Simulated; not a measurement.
# LaBi (honeycomb monolayer): band gap by G0W0 on PBE, part 2 of 2

How far does one-shot GW move the PBE gap of LaBi (honeycomb monolayer)?

PBE, then G0W0 on it, plane waves, PAW. Known limits of the many-body steps: not at the basis limit; f levels unsure; coarse mesh for a sheet; no spin-orbit coupling.

So far. Step 3 (The PBE band structure): The gap is indirect, with the least direct gap 0.14 eV higher.

**4. The quasiparticle correction**

Now the one-shot GW correction: screening in the RPA, then the self-energy of the levels asked for.

This step: G0W0 on PBE, plane waves, PAW.

Input file input.yaml:

```yaml
crystal:
  lattice:
    - [5.4052815204, 0.0, 0.0]
    - [-2.7026407602, 4.6811111113, 0.0]
    - [0.0, 0.0, 23.2]
  atoms:
    - { symbol: La, position: [0.3333333333, 0.6666666667, 0.4995783289] }
    - { symbol: Bi, position: [0.6666666667, 0.3333333333, 0.5004216711] }
  periodic: [true, true, false]
kpoints:
  mp_grid: { grid: [3, 3, 1] }
hamiltonian:
  xc: pbe
scf:
  occupations: { method: fixed }
  convergence: { dr2_threshold: 1.0e-10 }
gw:
  n_empty_bands: 780
  ecut_chi: 70.0
  qp_bands: [v2, c2]
  qp_kpoints: band_edges
  screening: { model: contour_deformation }
```

Run with:

```sh
$ dft run input.yaml --threads 4 --pin off --max-ram 13824MiB --backend cpu --events-out ev --progress --plain --runs-dir out
```

Numbers of over 12 decimals in the logs are rounded to 6 here.

The program printed:

```text
[...]
Crystal: 2 atoms, lattice volume = 587.023 Å³
Basis set: ecut = 420 eV, 11447 PW (Γ)
Bands: 17, of which v1, the nominal top of the filled ones, is band 13 counted from 1 (12 counted from 0)
Symmetry: 6 space group operations
[...]
k-points: 3 of 9 (time reversal used)
[...]
SCF iter   1: F=—  HF=-18646.608310 eV  |F-HF|=—  |Δ(HF+E_count)|=         —  Δρ=1.25e-3  dr2=1.65e-2  ethr=1.77e-3  ⟨swp⟩=6.3  Hψ=258  notcnv=0  defer=4
[...]
SCF iter  10: F=-18646.610167 eV  HF=-18646.610167 eV  |F-HF|=6.18e-11  |Δ(HF+E_count)|=  7.24e-10  Δρ=6.46e-8  dr2=2.87e-11  ethr=1.00e-12  ⟨swp⟩=10.7  Hψ=296  notcnv=0
SCF 1 converged in 10 iterations: F = -18646.610167 eV  dr2 = 2.87e-11
[...]
G₀W₀ screening: q 1/3
[... further progress lines ...]
[...]
SCF converged after 10 iterations
Free energy (F): -18646.610167 eV
[...]
Internal energy: -18646.610167 eV  (E = F + TS)
E sigma→0 (E₀):  -18646.610167 eV
Fermi energy:    -4.022483 eV
[...]
--- Band table (eV) ---
  k-point 0: bands = [... 9 lower, -13.1875, -4.9737, -4.9737, -4.1501, -2.7383, -2.3093, -2.3093, -2.3022]
  k-point 1: bands = [... 9 lower, -12.9138, -5.1930, -4.3878, -4.3180, -2.3639, -2.3492, -2.3270, -2.3041]
  k-point 2: bands = [... 9 lower, -12.7728, -5.0062, -4.4441, -4.0225, -2.4400, -2.4205, -2.3427, -2.3244]
--- G₀W₀: contour deformation, 7 samples at zero and on the imaginary axis and 1 off it, 9 q-points, 780 empty bands' worth ---
  eigenvalues of the whole cell's RPA ε∞ on this k-mesh (on a slab, of 1 + 4πα/V) = 1.1556, 2.4349, 2.4349; static W/v taken at q = 0 is 0.603054
  gw.qp_kpoints: band_edges: 3 of 3 stored k-points solved, in 1 pass; an edge of the gap read off the rows below is read off those points alone
  `?` marks the rows in doubt; gw_qp.tsv's column doubts and the gw_qp event give each row's grounds
    ik  band        ε_KS         Σx   Σc(E_QP)       V_xc       Z   E_QP_lin       E_QP  E_QP is
     0    12     -4.9737   -14.2554     1.3120   -12.3090  0.6676    -5.6402    -5.6081  root
     0    13     -4.1501   -11.6361     0.6972   -10.2487  0.7066    -4.8639    -4.8402  root
     0    14     -2.7383    -5.3828    -4.0298   -10.1633  0.6966    -1.9491    -1.9875  root
     0    15     -2.3093   -20.0694   -12.0727   -33.9252  0.4914     0.4630    -0.5261  root ?
     1    12     -4.3878   -11.8534     0.6950   -10.4592  0.6934    -5.1135    -5.0869  root
     1    13     -4.3180   -14.6703     0.7870   -13.3369  0.6909    -4.8793    -4.8644  root
     1    14     -2.3639   -11.7251    -7.2356   -20.3981  0.5902    -0.5880    -0.9264  root ?
     1    15     -2.3492   -19.5998   -11.6714   -33.0567  0.4988     0.3853    -0.5638  root ?
     2    12     -4.4441   -12.1120     0.7033   -10.7188  0.6886    -5.1606    -5.1339  root
     2    13     -4.0225   -13.5748     0.8830   -12.0239  0.7085    -4.7120    -4.6905  root
     2    14     -2.4400    -7.8531    -3.9457   -12.5263  0.6766    -1.6773    -1.7125  root
     2    15     -2.4205    -7.9805    -4.1225   -12.8760  0.6706    -1.6049    -1.6475  root
```

The job ended after 5 min (4 threads of Arm Neoverse V1, shared host; peak memory 8.5 GiB).

Numbers from this step:

- bands summed: 793
- plane waves in the screening matrix: 799
- q-points in the mesh: 9
- G0W0 gap on the mesh: 2.703 eV
- k of the valence top: 0.3333, 0.3333, 0
- k of the conduction bottom: 0, 0, 0
- starting gap on the mesh: 1.284 eV
- Z at the valence top: 0.7085
- Z at the conduction bottom: 0.6966
- least direct G0W0 gap on the computed points: 2.853 eV

The gap on the mesh goes from 1.28 eV to 2.70 eV, a correction of +1.42 eV. Between the two edge states, bare exchange in place of the xc potential would open the gap by 6.33 eV, and correlation takes back 4.91 eV.

Limits: finite bands, cutoff and mesh; f levels unsure; coarse mesh for a sheet; no spin-orbit coupling. v1 is the top filled band, c1 the lowest empty one. Levels before and after the correction, in eV, zero at the valence-band top of each column:

```csv
,conduction bottom,valence top
Kohn-Sham,1.28,0.00
G0W0,2.70,0.00
```

```csv
,level,occupation,energy (eV)
Kohn-Sham,Γ v2,2,-0.951
Kohn-Sham,Γ v1,2,-0.128
Kohn-Sham,Γ c1,0,1.284
Kohn-Sham,Γ c2,0,1.713
Kohn-Sham,(0.333 0.333 0) v2,2,-0.422
Kohn-Sham,(0.333 0.333 0) v1,2,0.000
Kohn-Sham,(0.333 0.333 0) c1,0,1.583
Kohn-Sham,(0.333 0.333 0) c2,0,1.602
G0W0,Γ v2,2,-0.918
G0W0,Γ v1,2,-0.150
G0W0,Γ c1,0,2.703
G0W0,Γ c2,0,4.164
G0W0,(0.333 0.333 0) v2,2,-0.443
G0W0,(0.333 0.333 0) v1,2,0.000
G0W0,(0.333 0.333 0) c1,0,2.978
G0W0,(0.333 0.333 0) c2,0,3.043
```

How the two edges are built up, in eV (the quasiparticle level is the starting level plus Σx plus Σc less Vxc):

```csv
run,edge,start,Σx,Σc,Vxc,Z,QP
G0W0,valence top,-4.02,-13.57,0.88,-12.02,0.71,-4.69
G0W0,conduction bottom,-2.74,-5.38,-4.03,-10.16,0.70,-1.99
```

The mesh misses an edge: the PBE gap is 1.28 eV on it and 1.27 eV over path and its own mesh together. Taking the shift of +1.42 eV as rigid gives 2.69 eV for the zone.

**5. What spin-orbit coupling does to the gap**

Spin-orbit coupling can split or shift the edges; a non-collinear run measures by how much.

This step: DFT, PBE with spin-orbit coupling, plane waves, PAW.

input.yaml, the sections that differ from step 4:

```yaml
kpoints:
  mp_grid: { grid: [6, 6, 1] }
  band_path:
    path:
      - [0, 0, 0]
      - [0.5, 0, 0]
      - [0.3333333333333, 0.3333333333333, 0]
      - [0, 0, 0]
    npoints: 10
scf:
  occupations: { method: fermi_dirac, width: 0.02 }
  n_extra_bands: 8
magnetization:
  noncollinear: true
  spin_orbit: true
output:
  eigenvalues: true
  forces: true
  stress: true
# crystal, hamiltonian: as in step 4
# gw: removed
```

The program printed:

```text
[...]
non-collinear run that drives no moment, with spin-orbit: no starting moment large enough to seed its density (crystal.atoms[].spin), no starting occupations that ask for one, no magnetisation constraint and no magnetic field, so the semilocal B_xc is pinned to zero
Crystal: 2 atoms, lattice volume = 587.023 Å³
Basis set: ecut = 420 eV, 11447 PW (Γ), exchange–correlation on 80×80×320 points (8 copies of the dense FFT grid, shifted against one another)
Bands: 34, of which v1, the nominal top of the filled ones, is band 26 counted from 1 (25 counted from 0)
Symmetry: 6 space group operations + 6 with time reversal
[...]
k-points: 7 of 36 (time reversal used)
Projection manifold: j_resolved (fully-relativistic pseudo-atomic orbitals)
[...]
SCF iter   1: F=—  HF=-18694.663663 eV  |F-HF|=—  |Δ(HF+E_count)|=         —  Δρ=1.20e-2  dr2=2.83e0  dr2_m=0.00e0 (ungated)  ethr=3.10e-3  |M|=0.00e0 ∫|m|=0.00e0 μB  |m|>n=0.0e0 m-floor=0.0e0 τ_xc=0.0e0  β_m=0.30  ⟨swp⟩=10.9  Hψ=1666  notcnv=0
[...]
spin=Noncollinear: Resta preconditioning applied to the charge; magnetization (m_x, m_y, m_z) channels mix plain (no charge-response kernel on spin).
SCF iter   2: F=—  HF=-18694.088740 eV  |F-HF|=—  |Δ(HF+E_count)|=   5.75e-1  Δρ=7.71e-3  dr2=1.14e0  dr2_m=0.00e0 (ungated)  ethr=3.10e-3  |M|=0.00e0 ∫|m|=0.00e0 μB  |m|>n=0.0e0 m-floor=0.0e0 τ_xc=0.0e0  β_m=0.53  ⟨swp⟩=5.1  Hψ=554  notcnv=0  defer=3
[...]
SCF iter  10: F=-18693.759552 eV  HF=-18693.759552 eV  |F-HF|=5.65e-9  |Δ(HF+E_count)|=   1.49e-7  Δρ=1.02e-6  dr2=1.51e-8  dr2_m=0.00e0 (ungated)  ethr=3.85e-10  |M|=0.00e0 ∫|m|=0.00e0 μB  |m|>n=0.0e0 m-floor=0.0e0 τ_xc=0.0e0  ⟨swp⟩=36.1  Hψ=2297  notcnv=0
SCF 1 converged in 10 iterations: F = -18693.759552 eV  dr2 = 1.51e-8
[...]
SCF converged after 10 iterations
Magnetization: |M| = 0.0000 μB,  M = (+0.0000, +0.0000, +0.0000) μB
Absolute magnetization: 0.0000 μB (∫|m|)
  site 0: m = (+0.0000, +0.0000, +0.0000) μB, |m| = 0.0000 μB  (R = 1.29 Å)
  site 1: m = (+0.0000, +0.0000, +0.0000) μB, |m| = 0.0000 μB  (R = 1.29 Å)
Free energy (F): -18693.759552 eV
[...]
Internal energy: -18693.759552 eV  (E = F + TS)
E sigma→0 (E₀):  -18693.759552 eV
Fermi energy:    -3.230025 eV
[...]
--- Forces (eV/Å), atoms counted from 1 ---
  atom   1  La     0.00000000     0.00000000     0.00114783
  atom   2  Bi     0.00000000     0.00000000    -0.00115072
  max |Σ_I F_I| component: 2.89e-6 eV/Å
--- 2D stress c σ (N/m, compression-positive) ---
       -0.051240       0.000000       0.000000
        0.000000      -0.051240       0.000000
        0.000000       0.000000       0.000000
  P = ½ c Tr σ = -0.0512 N/m
--- Band table (eV; the first three rows and the last of 7) ---
  k-point 0: bands = [... 22 lower, -4.6201, -4.6201, -3.9841, -3.9841, -2.7279, -2.7279, -2.3736, -2.3736, ... 4 higher]
  k-point 1: bands = [... 22 lower, -4.5931, -4.5910, -4.0559, -4.0522, -2.5810, -2.5794, -2.3897, -2.3895, ... 4 higher]
  k-point 2: bands = [... 22 lower, -4.4517, -4.4460, -4.0108, -4.0104, -2.4071, -2.4058, -2.3713, -2.3701, ... 4 higher]
  k-point 6: bands = [... 22 lower, -4.6094, -4.2375, -3.8995, -3.7351, -2.4760, -2.4473, -2.4099, -2.4065, ... 4 higher]
```

Wall time 40 s (4 threads); peak memory 2.2 GiB; 2.6 min of CPU time.

Numbers from this step:

```yaml
filled_bands: 26
gap: 1.007 eV
valence_top_at: K
conduction_bottom_at: Γ
least_direct_gap: 1.256 eV
cell_height: 23.2 Å
thickness_between_outer_atoms: 0.01957 Å
ionisation_potential_top_face: 3.762 eV
electron_affinity_top_face: 2.755 eV
```

The gap stands −0.26 eV against PBE, and the valence top moves to (0.333, 0.333, 0.000).

With spin-orbit coupling the PBE gap goes from 1.267 eV to 1.007 eV, a change of −0.260 eV, read at the same corners and edge points and on the mesh. Added to the G0W0 gap, 2.685 eV (2.703 eV on the mesh, less 0.017 eV for edges off it), it gives 2.426 eV.

**6. What came out**

```yaml
pbe_gap: 1.27 eV, indirect
g0w0_gap_on_the_mesh: 2.70 eV, from k = (0.333, 0.333, 0.000) to k = Γ
g0w0_gap_over_the_zone_rigid_shift: 2.69 eV
with_the_spin_orbit_change: 2.43 eV
gw_settings: 3×3×1 mesh, 780 empty bands, screening to 70 eV
known_limits: not at the basis limit; f levels unsure; coarse mesh for a sheet
```

What this shows: The correction moves the gap on the mesh from 1.28 eV to 2.70 eV (+1.42 eV): the valence edge shifts by −0.67 eV and the conduction edge by +0.75 eV on the run's own scale; in a sheet such absolute shifts are far from their band limit. Z is 0.71 and 0.70 at the edges. The GW step took 5 min, about 58 times the 5.2 s of the PBE step. The run is at finite bands, cutoff and mesh; with a second rung (793 bands and 70 eV gave 2.70 eV, 1447 bands and 105 eV 2.75 eV), a line in one over the bands estimates the limit at 2.81 eV on this mesh. The coupling also moves a band edge to another k point, so its change of the gap does not carry over to G0W0 exactly. Empty 4f levels lie among the conduction bands. Their place in the start is unsure; it enters the screening, and the edge itself where they lie low. The mesh in the plane is coarse for a sheet; gap and any exciton binding can still move on denser ones.

[Paths, hosts, dates, memory and timing lines, banners, echoed tables and standing remarks are left out of the program output.]

[Logs are printed without paths, hosts, clocks, repeated set-up lines and the standing remarks that a program may print on its own settings, such as how far it seeks lower states.]

[Runs of the session that timed out or met a known fault of the program may be left out.]

[Cells called generated may have been cut or substituted from an entry of the Crystallography Open Database or the Materials Project.]

[Hosts, paths, dates, database ids (printed as entryN), source tags and the programs' standing remarks are cut or masked in the printed files.]
